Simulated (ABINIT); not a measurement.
Computed results, one entry a study.

```
! title: InH3 (Pm-3m): zone-centre phonons
! method: DFT PBEsol, scalar-relativistic, plane waves, PseudoDojo norm-conserving pseudopotentials
! program: ABINIT 10.8.3
! settings of one run: cutoff 40 Ha, 8×8×8 k-mesh, ecutsm 3 Ha, nonlocal form spherical harmonics, methfessel-paxton occupations, smearing width 0.01 Ha, q point (0, 0, 0), tolvrs 1.00e-10
! notes: The structure was built from a prototype and need not be the compound’s stable phase. In a metal the frequencies hang on the k mesh and the smearing, most of all near Kohn anomalies.
! space group after relaxation: Pm-3m
! volume per atom: 14.0 Å³
! highest optical zone-centre mode (no LO-TO term): 1519 cm⁻¹
! lowest optical zone-centre mode: 331.1 cm⁻¹
! imaginary optical modes at the zone centre (no q mesh in this session): none
CELL_PARAMETERS angstrom
3.82206 0.00000 0.00000
0.00000 3.82206 0.00000
0.00000 0.00000 3.82206
ATOMIC_POSITIONS crystal
In 0.00000 0.00000 0.00000
H 0.50000 0.00000 0.00000
H 0.00000 0.50000 0.00000
H 0.00000 0.00000 0.50000
```

Wall times in the study that this comes from, which may hold more runs than are used here (ABINIT, PBEsol, InH3, 4 atoms), on shared hosts:

| run | k-mesh | cutoff | hardware | runs | wall time |
| --- | --- | --- | --- | --- | --- |
| single point | 4×4×4 | 40 Ha | 4 MPI ranks of Arm Neoverse V1 | 1 | 9.6 s |
| relax cell and atoms | 4×4×4 | 32 Ha | 4 MPI ranks of Arm Neoverse V1 | 2 | 9.4 to 49 s each |
| relax cell and atoms | 8×8×8 | 40 Ha | 4 MPI ranks of Arm Neoverse V1 | 1 | 62 s |
| single point | 8×8×8 | 40 Ha | 4 MPI ranks of Arm Neoverse V1 | 1 | 30 s |
| zone-centre linear response | 8×8×8 | 40 Ha | 4 MPI ranks of Arm Neoverse V1 | 1 | 2.7 min |
| zone-centre analysis | 8×8×8 | 40 Ha | 1 thread of Arm Neoverse V1 | 1 | 0.51 s |

Each time is that of one step. Some steps read the files of earlier runs, which need not all be listed here.

[Host names and launcher messages were left out of these logs when they were recorded.]

[Logs are printed without paths, hosts, clocks, repeated set-up lines and the standing remarks that a program may print on its own settings, such as how far it seeks lower states.]

[Hosts, paths, dates, database ids (printed as entryN), source tags and the programs' standing remarks are cut or masked in the printed files.]
